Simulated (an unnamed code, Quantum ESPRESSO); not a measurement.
# STM maps of 1T-HgBrI, 1 layer, part 3 of 4

What would a tunnelling microscope show on 1T-HgBrI, 1 layer at either bias?

Quantum ESPRESSO 7.5; plane-wave DFT, PBE, GBRV ultrasoft pseudopotentials; geometry and cross-check by the unnamed code with PAW datasets.

So far. Step 2 (Geometry from the unnamed code): The relaxation lowers the energy by 700 meV an atom. Step 4 (Potential by pp.x): The vacuum slopes by 48 meV/Å, alike on both sides: the field of the images of an uncorrected polar slab, so these levels are no clean work functions.

## 6. Image for the window -1 to 0 eV

Level of this step: Tersoff-Hamann image from the integrated local DOS; plane-wave DFT, PBE, GBRV ultrasoft pseudopotentials (Quantum ESPRESSO).

plot_num = 10 sums |ψ|² between emin and emax. In the Tersoff-Hamann picture the current is taken as proportional to this sum, best at low bias; filled states show at negative sample bias.

Input file ildos0.in:

```
&inputpp
  prefix = 'nscf'
  outdir = './out'
  filplot = 'ildos0.dat'
  plot_num = 10
  emin = -0.8293
  emax = 0.1707
/
```

Launch:

```console
$ OMP_NUM_THREADS=1 mpirun -n 4 pp.x -in ildos0.in > ildos0.out
```

Output:

```text
[banner, memory and clock lines left out]
Program POST-PROC v.7.5 starts

          URL

     ./out/nscf.save/

     IMPORTANT: XC functional enforced from input :
     Exchange-correlation= PBE
                           (   1   4   3   4   0   0   0)
     Any further DFT definition will be discarded
     Please, verify this is what you really want

     Check: negative core charge=   -0.000002

     negative rho (up, down):  6.452E-05 0.000E+00

     Calling punch_plot, plot_num =  10
     Writing data to file  ildos0.dat
     Message from routine chdens:
     namelist plot not found or invalid, exiting
```

Numbers from this step:

```
corrugation, -1 to 0 eV, current set at 2.5 Å                                   : 0.8665 Å
decay constant κ of the states from -1 to 0 eV (the density falls as exp(−2κz)) : 1.338 Å⁻¹
```

Window -1 to 0 eV. Planar mean of the window's density against height over the top atom:

```csv
height over the top atom (Å),planar mean of the window's density (e/Å³)
1.50,2.9e-4
1.70,1.7e-4
1.90,9.8e-5
2.10,5.7e-5
2.30,3.3e-5
2.50,1.9e-5
2.70,1.1e-5
2.90,6.6e-6
3.10,3.9e-6
3.30,2.3e-6
3.50,1.3e-6
3.70,7.6e-7
3.90,4.5e-7
4.10,2.8e-7
4.30,1.8e-7
4.50,1.1e-7
4.70,6.1e-8
4.90,2.4e-8
```

Density over a1 and a2. Window -1 to 0 eV about the Fermi level; constant height, 2.5 Å over the top atom.

Ten even steps from '_' (0.54 × 1e-5 e/Å³) to '@' (3.42 × 1e-5 e/Å³), each cell a mean:
```
________....::----==++++****######******++++==--::::....________
______..::::--====++****############****++++==--::::....________
__....::::--==++++**####%%%%%%%%%%####**++++==--::::....________
..::::--====++**####%%%%%%%%%%%%%%####**++++==--::::......__....
::::--==++****##%%%%@@@@@@@@@@@@%%%%##**++++==--::::::........::
--====++****##%%%%@@@@@@@@@@@@@@%%####**++++==----::::::::::::::
====++****##%%@@@@@@@@@@@@@@@@@@%%####**++++==------::::::------
++++**####%%%%@@@@@@@@@@@@@@@@%%%%##****++++====------------====
++****##%%%%@@@@@@@@@@@@@@@@%%%%####****++======--------======++
****####%%%%%%@@@@@@@@@@%%%%%%####****++++++==============++++++
****####%%%%%%%%%%%%%%%%%%######****++++++==============++++++**
******####################********++++++================++++++**
****************************++++++++++================++++++++++
++++++++++++++++++++++++++++++++++======================++++++++
================================================================
------------------------====================================----
::::::::::::::::::----------========================----------::
..............::::::::------======================------::::::::
....__..........::::::----========++++++========------::::......
____________....::::----======++++++++++++++====----::::....____
____________....::::--====++++++++++++++++====----::::....______
__________....::::--====++++**********++++++==----::....________
```
Columns: a1 from 0 to 0.969; rows upwards: a2 from 0 to 0.969.

Tip height over the top atom over a1 and a2. Window -1 to 0 eV about the Fermi level; constant current, set by the mean density at 2.5 Å.

Values in Å, 12 rows by 16 columns, each cell a mean:
```
1.98 2.12 2.27 2.39 2.49 2.55 2.60 2.62 2.61 2.58 2.53 2.45 2.34 2.21 2.06 1.95
2.18 2.31 2.42 2.51 2.58 2.62 2.65 2.65 2.63 2.59 2.53 2.45 2.34 2.22 2.12 2.10
2.36 2.45 2.54 2.60 2.64 2.67 2.68 2.67 2.64 2.60 2.53 2.45 2.36 2.27 2.23 2.27
2.49 2.56 2.61 2.65 2.68 2.70 2.69 2.67 2.64 2.59 2.53 2.46 2.39 2.35 2.36 2.42
2.56 2.61 2.65 2.67 2.69 2.69 2.68 2.66 2.62 2.57 2.52 2.47 2.43 2.43 2.46 2.51
2.59 2.62 2.65 2.66 2.66 2.66 2.65 2.62 2.59 2.55 2.51 2.48 2.46 2.48 2.51 2.55
2.58 2.60 2.61 2.61 2.61 2.60 2.59 2.57 2.55 2.52 2.50 2.49 2.49 2.51 2.53 2.55
2.52 2.53 2.53 2.53 2.53 2.53 2.52 2.52 2.51 2.50 2.49 2.50 2.49 2.50 2.51 2.52
2.43 2.42 2.42 2.42 2.43 2.44 2.46 2.47 2.48 2.49 2.49 2.49 2.48 2.47 2.45 2.44
2.27 2.25 2.26 2.28 2.33 2.38 2.43 2.46 2.49 2.50 2.50 2.48 2.45 2.40 2.35 2.30
2.06 2.06 2.12 2.21 2.30 2.39 2.46 2.50 2.53 2.53 2.51 2.47 2.41 2.32 2.22 2.13
1.91 1.98 2.12 2.26 2.38 2.47 2.52 2.56 2.57 2.55 2.52 2.46 2.37 2.25 2.11 1.97
```
Columns: a1 from 0 to 0.969; rows upwards: a2 from 0 to 0.969.

Density of the states in the window in the ca plane at fractional y = 0.333, with atoms of I within 0.2 Å of it.

Values in units of 1e-2 Å⁻³, 5 rows by 16 columns, each cell a mean:
```
0.0 0.0 0.0 0.0 0.0 0.3 4.2 6.3 1.2 0.1 0.1 0.1 0.0 0.0 0.0 0.0
0.0 0.0 0.0 0.0 0.0 0.1 1.5 8.1 0.6 0.0 0.0 0.0 0.0 0.0 0.0 0.0
0.0 0.0 0.0 0.0 0.0 0.3 4.1 6.1 1.2 0.1 0.1 0.1 0.0 0.0 0.0 0.0
0.0 0.0 0.0 0.0 0.0 0.2 1.7 2.7 0.6 0.3 0.1 0.3 0.1 0.0 0.0 0.0
0.0 0.0 0.0 0.0 0.0 0.1 1.5 2.4 0.6 0.4 0.2 0.3 0.1 0.0 0.0 0.0
```
Columns run along c (16.0 Å, from fractional 0.03 to 0.87 of the cell), rows up along a (3.6 Å). Atoms in or near the plane, at fractional coordinates: I at (0.39, 0.67).

Shared out to the nearest atoms, the density of the states in the window (by size) has 83 % on I; its largest share on one atom is 83 % (I1), so it takes 1 of the 3 atoms to pass 80 %.

## 7. States from 0 to 1 eV

Input file ildos1.in:

```
&inputpp
  prefix = 'nscf'
  outdir = './out'
  filplot = 'ildos1.dat'
  plot_num = 10
  emin = 0.1707
  emax = 1.1707
/
```

Launch:

```console
$ OMP_NUM_THREADS=1 mpirun -n 4 pp.x -in ildos1.in > ildos1.out
```

This step gave:

```
corrugation, 0 to 1 eV, current set at 2.5 Å                                   : 0.6244 Å
corrugation, 0 to 1 eV, current set at 3.5 Å                                   : 0.2718 Å
decay constant κ of the states from 0 to 1 eV (the density falls as exp(−2κz)) : 1.069 Å⁻¹
```

Window 0 to 1 eV. Table of planar mean of the window's density by height over the top atom:

```csv
height over the top atom (Å),planar mean of the window's density (e/Å³)
1.50,0.00482
1.70,0.00308
1.90,0.00196
2.10,0.00126
2.30,8.1e-4
2.50,5.2e-4
2.70,3.4e-4
2.90,2.2e-4
3.10,1.4e-4
3.30,9.3e-5
3.50,6.1e-5
3.70,4.0e-5
3.90,2.6e-5
4.10,1.7e-5
4.30,1.1e-5
4.50,7.6e-6
4.70,5.1e-6
4.90,3.5e-6
```

Density over a1 and a2. Window 0 to 1 eV about the Fermi level; constant height, 2.5 Å over the top atom.

Ten even steps from '_' (0.29 × 1e-3 e/Å³) to '@' (1.02 × 1e-3 e/Å³), each cell a mean:
```
__________....::::----======++++++========----::::....__________
______......::----====++++++******++++====----::::....__________
____....::::--====++****########******++====--::::....__________
__....::----==++****####%%%%%%######**++====--::::....__________
..::::--====++**##%%%%%%@@@@%%%%####**++====--::::....________..
::::--==++****##%%%%@@@@@@@@@@%%%%##**++==----::......____......
::--==++++**##%%@@@@@@@@@@@@@@%%##****++==--::::..............::
--====++**##%%%%@@@@@@@@@@@@%%####**++==--::::..............::::
--==++**####%%@@@@@@@@@@@@%%####**++==----::................::--
====++**####%%%%%%@@%%%%%%##****++==----::................::::--
====++****####%%%%%%######**++++==----::........__........::::--
====++++******####******++++==----::::......________......::::--
--====++++++******++++++====----::::......__________......::::--
----==================----::::::......______________......::::--
::--------------------::::::........________________........::::
::::::::::::::::::::::............________________............::
................................__________________..............
................................................................
____________________....................................________
__________________..........::::::::::::::::..........__________
________________......::::::::--------::::::::::......__________
____________......::::::--------------------::::......__________
```
Columns: a1 from 0 to 0.969; rows upwards: a2 from 0 to 0.969.

Tip height over the top atom over a1 and a2. Window 0 to 1 eV about the Fermi level; constant current, set by the mean density at 2.5 Å.

Values in Å, 12 rows by 16 columns, each cell a mean:
```
2.18 2.25 2.34 2.43 2.51 2.57 2.60 2.62 2.61 2.59 2.54 2.48 2.39 2.30 2.21 2.16
2.28 2.37 2.47 2.55 2.62 2.66 2.68 2.69 2.67 2.63 2.57 2.49 2.40 2.30 2.23 2.22
2.39 2.49 2.58 2.65 2.70 2.73 2.73 2.72 2.69 2.64 2.57 2.48 2.39 2.30 2.26 2.30
2.49 2.58 2.65 2.71 2.74 2.76 2.75 2.73 2.68 2.62 2.54 2.45 2.36 2.30 2.32 2.39
2.55 2.62 2.68 2.73 2.75 2.75 2.73 2.70 2.64 2.57 2.48 2.39 2.32 2.31 2.37 2.46
2.57 2.64 2.68 2.71 2.72 2.71 2.68 2.63 2.57 2.49 2.40 2.32 2.29 2.33 2.40 2.49
2.56 2.61 2.65 2.66 2.66 2.63 2.59 2.54 2.46 2.38 2.31 2.26 2.28 2.34 2.42 2.50
2.52 2.55 2.57 2.57 2.56 2.53 2.48 2.42 2.35 2.29 2.24 2.24 2.27 2.33 2.40 2.47
2.44 2.46 2.46 2.46 2.44 2.41 2.37 2.32 2.28 2.25 2.24 2.25 2.28 2.32 2.37 2.41
2.33 2.33 2.33 2.33 2.32 2.31 2.31 2.31 2.31 2.32 2.31 2.31 2.31 2.31 2.31 2.32
2.21 2.21 2.23 2.26 2.30 2.33 2.37 2.40 2.42 2.42 2.40 2.38 2.34 2.30 2.26 2.23
2.15 2.17 2.23 2.31 2.38 2.44 2.49 2.52 2.52 2.51 2.48 2.44 2.37 2.30 2.22 2.17
```
Columns: a1 from 0 to 0.969; rows upwards: a2 from 0 to 0.969.

Density over a1 and a2. Window 0 to 1 eV about the Fermi level; constant height, 3.5 Å over the top atom.

Values in units of 1e-5 e/Å³, 12 rows by 16 columns, each cell a mean:
```
4.8 5.0 5.3 5.8 6.1 6.5 6.8 7.0 6.9 6.7 6.3 6.0 5.6 5.1 4.9 4.8
5.1 5.5 5.9 6.4 6.9 7.3 7.6 7.6 7.4 7.0 6.5 6.0 5.6 5.1 5.0 5.0
5.6 6.0 6.6 7.2 7.7 8.0 8.1 8.0 7.6 7.1 6.5 6.0 5.5 5.2 5.1 5.2
6.0 6.6 7.2 7.8 8.2 8.4 8.3 8.0 7.5 6.9 6.3 5.8 5.5 5.3 5.3 5.6
6.4 7.0 7.6 8.0 8.3 8.3 8.1 7.7 7.2 6.5 6.1 5.6 5.4 5.4 5.6 5.9
6.6 7.1 7.6 7.8 7.9 7.8 7.6 7.1 6.6 6.1 5.7 5.5 5.4 5.5 5.8 6.1
6.5 6.9 7.2 7.3 7.3 7.1 6.7 6.4 6.0 5.7 5.4 5.4 5.4 5.5 5.8 6.2
6.2 6.4 6.5 6.5 6.4 6.3 6.0 5.8 5.6 5.4 5.3 5.3 5.3 5.5 5.8 6.0
5.8 5.9 5.8 5.9 5.8 5.7 5.6 5.5 5.4 5.3 5.2 5.3 5.4 5.4 5.6 5.7
5.3 5.3 5.3 5.3 5.3 5.4 5.4 5.4 5.4 5.5 5.4 5.4 5.4 5.4 5.3 5.3
4.9 4.9 5.0 5.1 5.2 5.4 5.6 5.7 5.8 5.8 5.8 5.6 5.4 5.3 5.1 5.0
4.8 4.9 5.0 5.2 5.5 5.8 6.1 6.3 6.3 6.2 6.1 5.8 5.5 5.2 5.0 4.9
```
Columns: a1 from 0 to 0.969; rows upwards: a2 from 0 to 0.969.

Tip height over the top atom over a1 and a2. Window 0 to 1 eV about the Fermi level; constant current, set by the mean density at 3.5 Å.

Ten even steps from '0' (3.36 Å) to '9' (3.63 Å), each cell a mean:
```
00012233455666666666554432211000
01122345566777777776655433211000
11233456677888888777655433211001
22344566788888888877665432221111
33455677889999998877655433221122
34556788899999998877655433222223
45667889999999998876654333222333
56678899999999988776544332222334
56778899999999887765543332233345
66778899999988877655433322233445
66778889898888766554433222333445
66777888888776665444332222334455
56677777777665554433222222334445
55666666666555443332222222333445
45555555554444333322222222333444
44444444443333322222222222233333
33333333333322222222222222222333
22222222222222223333333222222222
11111111222223333333333332222211
00000111222333444444443333221111
00000112233344555555544333221100
00001122334455566655544433221000
```
Columns: a1 from 0 to 0.969; rows upwards: a2 from 0 to 0.969.

## 8. States from -0.3 to 0 eV

Input file ildos2.in:

```
&inputpp
  prefix = 'nscf'
  outdir = './out'
  filplot = 'ildos2.dat'
  plot_num = 10
  emin = -0.1293
  emax = 0.1707
/
```

Launch:

```console
$ OMP_NUM_THREADS=1 mpirun -n 4 pp.x -in ildos2.in > ildos2.out
```

Read from the output:

```
corrugation, -0.3 to 0 eV, current set at 2.5 Å                                   : 1.063 Å
corrugation, -0.3 to 0 eV, current set at 3.5 Å                                   : 0.7579 Å
decay constant κ of the states from -0.3 to 0 eV (the density falls as exp(−2κz)) : 1.375 Å⁻¹
```

Window -0.3 to 0 eV. Table of planar mean of the window's density by height over the top atom:

```csv
height over the top atom (Å),planar mean of the window's density (e/Å³)
1.50,2.1e-4
1.70,1.2e-4
1.90,7.5e-5
2.10,4.4e-5
2.30,2.6e-5
2.50,1.5e-5
2.70,8.7e-6
2.90,5.1e-6
3.10,2.9e-6
3.30,1.7e-6
3.50,9.7e-7
3.70,5.6e-7
3.90,3.2e-7
4.10,1.9e-7
4.30,1.1e-7
4.50,6.6e-8
4.70,3.8e-8
4.90,2.2e-8
```

Tip height over the top atom over a1 and a2. Window -0.3 to 0 eV about the Fermi level; constant current, set by the mean density at 2.5 Å.

Ten even steps from '0' (1.67 Å) to '9' (2.72 Å), each cell a mean:
```
01234556778888888888877665432100
12345567788889999988877665432111
34456677888999999988877665433222
45567788899999999988877665443334
56677889999999999998877665544445
67788899999999999988877766555556
77888999999999999988877766666667
88889999999999999988877776666777
88899999999999999888877777777778
88999999999999999888887777777888
88999999999999988888887777778888
88899999999998888888888778888888
88888888888888888888888888888888
88888888888888888888888888888888
77777777777777777888888888777777
76666666677777777788888877777777
65555556666677777788888777776666
54444455566677777888887777766655
33333344556677778888887776665544
21122344556677788888887776654432
00012345566778888888877766543321
00012345667788888888877765543210
```
Columns: a1 from 0 to 0.969; rows upwards: a2 from 0 to 0.969.

## 9. Image for the window 0 to 2.2 eV

Input file ildos3.in:

```
&inputpp
  prefix = 'nscf'
  outdir = './out'
  filplot = 'ildos3.dat'
  plot_num = 10
  emin = 0.1707
  emax = 2.3707
/
```

Launch:

```console
$ OMP_NUM_THREADS=1 mpirun -n 4 pp.x -in ildos3.in > ildos3.out
```

Read from the output:

- corrugation, 0 to 2.2 eV, current set at 2.5 Å: 0.6510 Å
- corrugation, 0 to 2.2 eV, current set at 3.5 Å: 0.2788 Å
- decay constant κ of the states from 0 to 2.2 eV (the density falls as exp(−2κz)): 1.065 Å⁻¹

Window 0 to 2.2 eV. Table of planar mean of the window's density by height over the top atom:

```csv
height over the top atom (Å),planar mean of the window's density (e/Å³)
1.50,0.00524
1.70,0.00336
1.90,0.00215
2.10,0.00138
2.30,8.9e-4
2.50,5.8e-4
2.70,3.7e-4
2.90,2.4e-4
3.10,1.6e-4
3.30,1.0e-4
3.50,6.8e-5
3.70,4.4e-5
3.90,2.9e-5
4.10,1.9e-5
4.30,1.3e-5
4.50,8.5e-6
4.70,5.7e-6
4.90,3.9e-6
```

Tip height over the top atom over a1 and a2. Window 0 to 2.2 eV about the Fermi level; constant current, set by the mean density at 2.5 Å.

Ten even steps from '_' (2.12 Å) to '@' (2.77 Å), each cell a mean:
```
____....::--====++++****################****++++==----::..______
__..::::--==++++****######%%%%%%%%########****++==----::..______
..::--====++****####%%%%%%%%%%%%%%%%%%####****++==----::........
::--==++++**####%%%%%%@@@@@@@@@@%%%%%%####****++==----::......::
--==++****####%%%%@@@@@@@@@@@@@@@@%%%%####****++==--::::::::::::
==++****##%%%%%%@@@@@@@@@@@@@@@@@@%%%%####**++++==--::::::::----
++****##%%%%@@@@@@@@@@@@@@@@@@@@@@%%%%##****++==----::::::----==
++**####%%%%@@@@@@@@@@@@@@@@@@@@%%%%####**++====--::::::----==++
**####%%%%@@@@@@@@@@@@@@@@@@@@%%%%####**++++==----::::----====++
**####%%%%@@@@@@@@@@@@@@@@%%%%%%####**++++==----::::::----==++**
**####%%%%%%@@@@@@@@@@%%%%%%%%##****++++==--::::::::::--====++**
**####%%%%%%%%%%%%%%%%%%######****++==----::::::::::::--====++**
****######%%%%%%%%########****++++==----::::......::::--====++**
******############********++++==----::::..........::::--====++++
++++****************++++++====----::::............::::----====++
==++++++++++++++++======------::::::............::::::------====
--==============----------::::::::::::::::::::::::::::::--------
----------------::::::::::::::::::::::::::::::::::::::::::::::::
::........::::::::::::::--------------------------::::::::::::::
..............::::::------====================------::::::......
________....::::----======++++++++++++++++++====----::::....____
________..::::--====++++++****************++++====--::::....____
```
Columns: a1 from 0 to 0.969; rows upwards: a2 from 0 to 0.969.

[end of part 3 of 4]

[Logs are printed without paths, hosts, clocks, repeated set-up lines and the standing remarks that a program may print on its own settings, such as how far it seeks lower states.]

[Hosts, paths, dates, database ids (printed as entryN), source tags and the programs' standing remarks are cut or masked in the printed files.]

[Maps of the electrostatic potential energy from the unnamed code leave out the sawtooth potential of an applied field or a dipole correction, so their vacuum need not be flat; planar profiles and work functions include it.]
